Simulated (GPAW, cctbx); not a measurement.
## What do these deviations say about the bonding?

Cs2BaAg3, P6/mmm (no. 191), a = 8.0337 Å, b = 8.0337 Å, c = 5.1804 Å, α = 90.00°, β = 90.00°, γ = 120.00°.

| atom | mult. | x | y | z |
| --- | --- | --- | --- | --- |
| Ba1 | 1 | 0 | 0 | 0 |
| Cs1 | 2 | 2/3 | 1/3 | 0 |
| Ag1 | 3 | 0 | 1/2 | 1/2 |

The cell comes from substitution in a known structure type and wasn't matched to any measured phase.

Absolute values of the static structure factors of the conventional cell from DFT (PBE, GPAW) against free spherical atoms, in electrons:

| hkl | d (Å) | free atoms | crystal |
| --- | --- | --- | --- |
| 100 | 6.957 | 44.61 | 44.86 |
| 001 | 5.180 | 20.75 | 20.15 |
| 101 | 4.155 | 43.36 | 43.37 |
| 110 | 4.017 | 105.02 | 104.95 |
| 200 | 3.479 | 124.98 | 124.93 |
| 111 | 3.174 | 181.61 | 181.68 |
| 201 | 2.888 | 118.52 | 118.19 |
| 210 | 2.630 | 38.02 | 37.89 |
| 002 | 2.590 | 249.31 | 248.91 |
| 102 | 2.427 | 37.02 | 36.88 |

**Question.** Which way does charge move, and which reflections show it best?

Project each element's phase sum on the total phase. At low angle |F| should rise if density moves to atoms that scatter in phase and fall if it moves to atoms that scatter against it.

| hkl | Ba in phase | Cs in phase | Ag in phase | change (e) | (%) |
| --- | --- | --- | --- | --- | --- |
| 100 | -1.0 | +1.0 | +1.0 | +0.24 | +0.5 |
| 001 | +1.0 | +2.0 | -3.0 | -0.59 | -2.9 |
| 101 | +1.0 | -1.0 | +1.0 | +0.01 | 0.0 |
| 110 | +1.0 | +2.0 | -1.0 | -0.07 | -0.1 |
| 200 | +1.0 | -1.0 | +3.0 | -0.05 | 0.0 |
| 111 | +1.0 | +2.0 | +1.0 | +0.07 | 0.0 |
| 201 | -1.0 | +1.0 | +3.0 | -0.33 | -0.3 |
| 210 | -1.0 | +1.0 | +1.0 | -0.12 | -0.3 |

Low-angle reflections that set elements apart and change by more than 0.05 e: 100, 001, 110, 200, 201 and 210. The real-space density gives Voronoi charges Ba +0.40, Cs +0.12, Ag -0.21 e. The signs that these charges predict hold for 100, 001 and 110 and fail for 200, 201 and 210, so the simple rule can't give the direction here. The reflections see the density near the nuclei and the atoms' change of size and shape; Voronoi cells count what crosses the midplanes.

Run times and hardware (Cs2BaAg3), on shared hosts:

| program | run | level | atoms | k-mesh | cutoff | hardware | wall time |
| --- | --- | --- | --- | --- | --- | --- | --- |
| GPAW | relaxation | PBE | 6 | 3×3×3 | 570 eV | 4 MPI ranks of Arm Neoverse V1 | 3.6 min |
| GPAW | SCF and density | PBE | 6 | 5×4×4 | 450 eV | 4 MPI ranks of Arm Neoverse V1 | 27 s |
| cctbx | structure factors | – | – | – | – | 1 thread of Arm Neoverse V1 | 0.3 s |

Each time is that of one step. Some steps read the files of earlier runs, which need not all be listed here.
